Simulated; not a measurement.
# A thicker film of CaO (110) from five thinner ones

In a field along its normal an insulating film takes a dipole p. Written as a length, p/(ε₀AE), it should grow by 1 − 1/ε for each ångström added.

Set-up. Plane waves with PAW datasets (the program's set soft_2), PBEsol; rocksalt films relaxed at a bulk in-plane lattice constant near the measured one, then held in weak fields of both signs with a dipole correction (A is the cell's area, E the outer field).

```tsv
run	distance between the outer atoms (Å)	p/(ε₀AE) (Å)
5 units	6.487	7.355
6 units	8.166	8.505
8 units	11.520	11.006
9 units	13.195	12.255
12 units	18.227	15.973
16 units	24.934	?
```

Q: Estimate the withheld value from the rows shown.

A least-squares line through the 5 rows shown has slope 0.7369 and intercept 2.5304; no row lies more than 0.044 Å off it. That slope means ε = 1/(1 − 0.7369) = 3.80. At 24.934 it gives 0.7369 × 24.934 + 2.5304 = 20.904 Å, beyond the rows fitted. Rounding and scatter of the rows alone allow about ±0.101 Å there.

The run itself gives 20.933 Å: a miss of +0.029 Å, or 0.1 % of the value. The length is met to within 1 %, though ε is more sensitive than the length: the two thickest films give ε = 3.84.

Caveats: This is the electronic response alone. A unit is one step of the cut along the normal (a plane, a pair of planes or a cell), and the layers relax along it, away from their bulk spacing where the functional's lattice constant differs from the one held.

Wall times in the study that this comes from, which may hold more runs than are used here (PBEsol, CaO, k-mesh 8×6×1, cutoff 420 eV), all on 4 threads of Arm Neoverse V1, shared host:

| run | atoms | runs | wall time |
| --- | --- | --- | --- |
| relaxation of atoms | 10 | 3 | 49 to 58 s each |
| SCF | 10 | 3 | 15 to 19 s each |
| relaxation of atoms | 12 | 1 | 75 s |
| SCF | 12 | 3 | 20 to 25 s each |
| relaxation of atoms | 16 | 3 | 88 s to 2.4 min each |
| SCF | 16 | 3 | 35 to 42 s each |
| relaxation of atoms | 18 | 1 | 2.6 min |
| SCF | 18 | 3 | 44 to 53 s each |
| relaxation of atoms | 24 | 3 | 3.6 to 4.8 min each |
| SCF | 24 | 3 | 81 to 98 s each |
| relaxation of atoms | 32 | 1 | 8.9 min |
| SCF and DOS | 32 | 1 | 2.4 min |
| SCF | 32 | 2 | 2.8 min each |

[Logs are printed without paths, hosts, clocks, repeated set-up lines and the standing remarks that a program may print on its own settings, such as how far it seeks lower states.]
